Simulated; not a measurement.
## CuAs3 (built on the sites of a database entry of Sb3Au): relaxing the cell for a phonon run

Aim: bring CuAs3 (built on the sites of a database entry of Sb3Au) to small forces and stress, as phonons need.

Main program and level: unnamed code; DFT PBEsol, scalar-relativistic, plane waves, PAW.

The structure was built from a prototype and need not be the compound's stable phase.

### Step 1. Set-up

Symmetry: Im-3m, No. 229, cubic system. Conventional cell: a = 5.519 Å, b = 5.519 Å, c = 5.519 Å, α = 90.00°, β = 90.00°, γ = 90.00°. Nearest to As lie 4 As at 2.76 Å and 2 Cu at 2.76 Å. Nearest to Cu lie 6 As at 2.76 Å. Farther neighbours are not listed.

### Step 2. A coarse first look

First a cheap look: the gap decides the mesh and the occupations, the pressure tells how far the cell has to move.

File input.yaml:

```yaml
crystal:
  lattice:
    - [-2.75967, 2.75967, 2.75967]
    - [2.75967, -2.75967, 2.75967]
    - [2.75967, 2.75967, -2.75967]
  atoms:
    - { symbol: As, position: [0.0, 0.5, 0.5] }
    - { symbol: As, position: [0.5, 0.0, 0.5] }
    - { symbol: As, position: [0.5, 0.5, 0.0] }
    - { symbol: Cu, position: [0.0, 0.0, 0.0] }
kpoints:
  mp_grid: { grid: [6, 6, 6] }
hamiltonian:
  xc: pbesol
scf:
  occupations: { method: gaussian, width: 0.1 }
output:
  forces: true
  stress: true
  eigenvalues: true
```

The run is started by

```sh
> dft run input.yaml --threads 8 --pin off --max-ram 14336MiB --backend cpu --events-out ev --progress --plain --runs-dir out
```

Numbers of over 12 decimals in the logs are rounded to 6 here.

What it wrote:

```text
Engine: dft, aarch64-unknown-linux-gnu
Pseudopotentials: kind: paw
Pseudopotential: As, paw, valence charge 15, recommended cutoff 420 eV (normal), As.paw
Pseudopotential: Cu, paw, valence charge 19, recommended cutoff 420 eV (normal), Cu.paw
Functional definition: PBEsol
  exchange = pbesol_x
  correlation = pbesol_c
Crystal: 4 atoms, lattice volume = 84.068 Å³
[...]
k-point 0: bands = [... 28 lower, 7.3939, 7.3939, 8.1714, 8.1714, 8.1714, 10.1685, 13.7142, 13.7142, ... 2 higher]
  k-point 1: bands = [... 28 lower, 7.3093, 7.3578, 7.6951, 7.9874, 8.9752, 11.3271, 13.6975, 13.7494, ... 2 higher]
  k-point 2: bands = [... 28 lower, 7.5547, 7.6220, 7.6394, 8.3203, 10.3307, 11.6165, 11.8173, 13.0994, ... 2 higher]
  k-point 15: bands = [... 28 lower, 7.3626, 7.3626, 9.5793, 9.5793, 9.5793, 10.9873, 15.8200, 15.8200, ... 2 higher]
[key lines of the parts left out:]
SCF converged after 7 iterations
Free energy (F): -21026.508333 eV
Fermi energy:    9.519470 eV
P = ⅓ Tr σ = -12.3192 GPa (-123.192 kbar)
```

It took 0.65 s on 8 threads of Arm Neoverse V2, shared host; peak memory 0.45 GiB.

This step gave:

```yaml
pressure: -12.32 GPa
volume_per_atom: 21.02 Å³
gap_on_the_k_mesh: 0 eV
```

The coarse mesh shows no gap and a pressure of -12.3 GPa.

### Step 3. Rough relaxation

The start is far from rest, so a relaxation with loose tolerances brings it close first.

input.yaml: that of step 2 with these lines changed.

```diff
@@ -20 +20,6 @@
   eigenvalues: true
+relax:
+  adjacent_minimum: "off"
+  f_tol: 0.05
+  max_steps: 80
+  cell: { stress_tol: 0.5 }
```

What it wrote:

```text
[...]
Crystal: 4 atoms, lattice volume = 84.068 Å³
Basis set: ecut = 420 eV, 1601 PW (Γ), exchange–correlation on 64×64×64 points (8 copies of the dense FFT grid, shifted against one another)
Bands: 39, of which v1, the nominal top of the filled ones, is band 32 counted from 1 (31 counted from 0)
Symmetry: 48 space group operations
[...]
k-points: 16 of 216
[...]
F+E_penalty+E_count = -21027.18221917 eV   max|allowed force component| = 7.472e-30 eV/Å   (the final SCF, on the basis selected at the relaxed cell)
  cell:  # Å, volume = 69.4955 Å³
    - [-2.589995, 2.589995, 2.589995]
    - [2.589995, -2.589995, 2.589995]
    - [2.589995, 2.589995, -2.589995]
  atoms:
    - { symbol: As, position: [0, 0.5, 0.5] }
    - { symbol: As, position: [0.5, 0, 0.5] }
    - { symbol: As, position: [0.5, 0.5, 0] }
    - { symbol: Cu, position: [0, 0, 0] }
[key lines of the parts left out:]
SCF converged after 7 iterations
Free energy (F): -21027.182219 eV
Fermi energy:    12.704793 eV
P = ⅓ Tr σ = -0.1374 GPa (-1.374 kbar)
```

Wall time 3 s (8 threads); peak memory 0.48 GiB; 18 s of CPU time.

Step by step:

```tsv
step	energy less that of the first step (eV)	largest force component (eV/Å)	pressure (GPa)	volume (Å³)
1	0.0000	0.0000	-12.32	84.07
2	-0.6403	0.0000	-3.78	72.36
3	-0.6705	0.0000	1.87	68.16
4	-0.6773	0.0000	-0.14	69.50
5*	-0.6739	0.0000	-0.14	69.50
```

Relaxation steps marked * repeat the geometry before them on a plane-wave basis chosen anew for their cell, so energy and pressure can jump there.

The run keeps the 48 symmetry operations that it works with, so distortions that break them were not tested.

```tsv
conventional cell, symmetrised	before	after	change
a (Å)	5.519	5.180	-6.1 %
b (Å)	5.519	5.180	-6.1 %
c (Å)	5.519	5.180	-6.1 %
volume (Å³/atom)	21.02	17.37	-17.3 %
```

Final coordinates:

```xyz
4
Lattice="-2.5900 2.5900 2.5900 2.5900 -2.5900 2.5900 2.5900 2.5900 -2.5900" Properties=species:S:1:pos:R:3 pbc="T T T"
As    2.5900    0.0000    0.0000
As    0.0000    2.5900    0.0000
As    0.0000    0.0000    2.5900
Cu    0.0000    0.0000    0.0000
```

Numbers from this step:

```
pressure        : -0.1374 GPa
volume per atom : 17.37 Å³
```

In this step the volume went from 21.02 to 17.37 Å³/atom.

### Step 4. Bringing the structure to rest

Harmonic phonons are second derivatives at a point where the forces vanish, and they are wanted at zero stress, so atoms and cell are relaxed first.

input.yaml, the sections that differ from step 3:

```yaml
crystal:
  lattice:
    - [-2.5899950333, 2.5899950333, 2.5899950333]
    - [2.5899950333, -2.5899950333, 2.5899950333]
    - [2.5899950333, 2.5899950333, -2.5899950333]
  atoms:
    - { symbol: As, position: [0.0, 0.5, 0.5] }
    - { symbol: As, position: [0.5, 0.0, 0.5] }
    - { symbol: As, position: [0.5, 0.5, 0.0] }
    - { symbol: Cu, position: [0.0, 0.0, 0.0] }
kpoints:
  mp_grid: { grid: [10, 10, 10] }
relax:
  adjacent_minimum: "off"
  f_tol: 0.005
  max_steps: 80
  cell: { stress_tol: 0.05 }
# hamiltonian, scf, output: as in step 3
```

What it wrote:

```text
[...]
Crystal: 4 atoms, lattice volume = 69.496 Å³
Basis set: ecut = 420 eV, 1409 PW (Γ), exchange–correlation on 60×60×60 points (8 copies of the dense FFT grid, shifted against one another)
Bands: 39, of which v1, the nominal top of the filled ones, is band 32 counted from 1 (31 counted from 0)
Symmetry: 48 space group operations
[...]
k-points: 47 of 1000
[...]
SCF iter   1: F=—  HF=-21027.251898 eV  |F-HF|=—  |Δ(HF+E_count)|=         —  Δρ=7.25e-3  dr2=2.03e-2  ethr=1.77e-3  ⟨swp⟩=5.5  Hψ=6344  notcnv=0  defer=14
[...]
SCF iter   7: F=-21027.248185 eV  HF=-21027.248185 eV  |F-HF|=1.90e-8  |Δ(HF+E_count)|=   1.17e-7  Δρ=8.30e-6  dr2=5.69e-8  ethr=1.56e-10  ⟨swp⟩=6.3  Hψ=8371  notcnv=0
SCF 1 converged in 7 iterations: F = -21027.248185 eV  dr2 = 5.69e-8
[...]
relax step   1: F+E_penalty+E_count = -21027.24818546 eV  Δ(F+E_penalty+E_count) = +0.000e0 eV  max|allowed force component| = 2.527e-29 eV/Å  Δτ_max = 0.0000 Å  P = -0.045 GPa  Ω = 69.496 Å³  (7 SCF iters, dr2 threshold 1.00e-7 eV, accepted)
[...]
SCF iter   7: F=-21027.248185 eV  HF=-21027.248185 eV  |F-HF|=1.09e-11  |Δ(HF+E_count)|=  1.09e-11  Δρ=4.18e-8  dr2=1.07e-12  ethr=1.00e-12  ⟨swp⟩=4.0  Hψ=6367  notcnv=0
SCF 2 converged in 7 iterations: F = -21027.248185 eV  dr2 = 1.07e-12
relax step   2: F+E_penalty+E_count = -21027.24818548 eV  Δ(F+E_penalty+E_count) = -2.150e-8 eV  max|allowed force component| = 2.385e-29 eV/Å  Δτ_max = 0.0000 Å  P = -0.045 GPa  Ω = 69.496 Å³  stress off target by 4.49e-2 GPa  SCF on the basis re-selected at this cell (its energy is not comparable with the rows above)  (7 SCF iters)
basis re-selected at this cell: Δ(F+E_penalty+E_count) = -2.150e-8 eV, ΔP = -0.000 GPa vs the last step (what re-selecting the basis moved, of the pressure what is left beyond the Pulay correction that the steps carried, after the strain that the cell walked since its last selection, with what the two solves' SCF thresholds leave and, on support functions, any second-order correction that the steps lacked; it is no m [...]
SCF converged after 7 iterations
Free energy (F): -21027.248185 eV
[...]
Internal energy: -21027.237896 eV  (E = F + TS)
E sigma→0 (E₀):  -21027.243041 eV
Entropy (-TS):   -0.010290 eV (-2.572 meV/atom)
Fermi energy:    12.698214 eV
[...]
--- Stress (GPa, compression-positive) ---
       -0.044881       0.000000       0.000000
        0.000000      -0.044881       0.000000
       -0.000000       0.000000      -0.044881
  P = ⅓ Tr σ = -0.0449 GPa (-0.449 kbar)
--- Band table (eV; the first three rows and the last of 47) ---
  k-point 0: bands = [... 28 lower, 10.0716, 10.0716, 10.8244, 10.8244, 10.8244, 13.5575, 16.4627, 16.4627, ... 3 higher]
  k-point 1: bands = [... 28 lower, 9.7443, 9.8663, 10.5556, 10.7273, 11.3343, 14.1106, 16.6954, 16.7216, ... 3 higher]
  k-point 2: bands = [... 28 lower, 9.9029, 10.0426, 10.4913, 10.5631, 12.2716, 15.0815, 17.0093, 17.2283, ... 3 higher]
  k-point 46: bands = [... 28 lower, 9.9628, 9.9628, 12.7045, 12.7045, 12.7045, 15.1823, 20.1631, 20.1631, ... 3 higher]
--- Relaxed structure (1 steps of the walk, 1 accepted, 1 SCFs on fresh bases) ---
[...]
cell:  # Å, volume = 69.4955 Å³
    - [-2.5899950333, 2.5899950333, 2.5899950333]
    - [2.5899950333, -2.5899950333, 2.5899950333]
    - [2.5899950333, 2.5899950333, -2.5899950333]
  atoms:
    - { symbol: As, position: [0.0, 0.500000, 0.500000] }
    - { symbol: As, position: [0.500000, 0.0, 0.500000] }
    - { symbol: As, position: [0.500000, 0.500000, 0.0] }
    - { symbol: Cu, position: [0.0, 0.0, 0.0] }
```

Run time: 2.4 s. Hardware: 8 threads; peak memory 0.51 GiB; 16 s of CPU time.

Little changed from the start: no atom moved by 0.005 Å and no cell edge by 0.1 %.

Numbers from this step:

```
pressure : -0.04488 GPa
```

In this step the volume went from 17.37 to 17.37 Å³/atom.

### Step 5. Relaxing to small forces for the phonons

Phonons need a cell at rest on their own settings, so the relaxation is repeated with tight tolerances on forces and stress, using the mesh and the filling of the phonon run that follows.

input.yaml: that of step 4 with these lines changed.

```diff
@@ -15,3 +15,3 @@
 scf:
-  occupations: { method: gaussian, width: 0.1 }
+  occupations: { method: methfessel_paxton, width: 0.15 }
 output:
@@ -22,4 +22,4 @@
   adjacent_minimum: "off"
-  f_tol: 0.005
-  max_steps: 80
-  cell: { stress_tol: 0.05 }
+  f_tol: 0.001
+  max_steps: 60
+  cell: { stress_tol: 0.01 }
```

What it wrote:

```text
[...]
Crystal: 4 atoms, lattice volume = 69.496 Å³
Basis set: ecut = 420 eV, 1409 PW (Γ), exchange–correlation on 60×60×60 points (8 copies of the dense FFT grid, shifted against one another)
Bands: 39, of which v1, the nominal top of the filled ones, is band 32 counted from 1 (31 counted from 0)
Symmetry: 48 space group operations
[...]
k-points: 47 of 1000
[...]
--- Relaxed structure (2 steps of the walk, 2 accepted, 1 SCFs on fresh bases) ---
[...]
cell:  # Å, volume = 69.4549 Å³
    - [-2.589491, 2.589491, 2.589491]
    - [2.589491, -2.589491, 2.589491]
    - [2.589491, 2.589491, -2.589491]
  atoms:
    - { symbol: As, position: [0, 0.5, 0.5] }
    - { symbol: As, position: [0.5, 0, 0.5] }
    - { symbol: As, position: [0.5, 0.5, 0] }
    - { symbol: Cu, position: [0, 0, 0] }
[key lines of the parts left out:]
SCF converged after 6 iterations
Free energy (F): -21027.243751 eV
Fermi energy:    12.708495 eV
P = ⅓ Tr σ = 0.0044 GPa (0.044 kbar)
```

Elapsed: 3.2 s, on 8 threads; peak memory 0.52 GiB; 21 s of CPU time.

Little changed from the start: no atom moved by 0.005 Å and no cell edge by 0.1 %.

Numbers from this step:

| Property | Result |
| --- | --- |
| pressure | 0.004373 GPa |
| volume per atom | 17.36 Å³ |

The forces vanish by symmetry and the pressure is 0.004 GPa, within the tolerances set. The cell now holds 17.36 Å³/atom.

### Step 6. Outcome

```yaml
space_group_after_relaxation_within_0p01_a: Im-3m
lattice_constant_a: 5.179 Å
lattice_constant_b: 5.179 Å
lattice_constant_c: 5.179 Å
volume_per_atom: 17.4 Å³
```

What this shows: The forces vanish by symmetry and the pressure is 0.004 GPa, within the tolerances set. The cell now holds 17.36 Å³/atom. The relaxation keeps the symmetry of its start, so it says nothing on stability against lower symmetry. The starting cell was built on a prototype and not taken from a measurement, so the phase need not exist.

[Logs are printed without paths, hosts, clocks, repeated set-up lines and the standing remarks that a program may print on its own settings, such as how far it seeks lower states.]

[Hosts, paths, dates, database ids (printed as entryN), source tags and the programs' standing remarks are cut or masked in the printed files.]
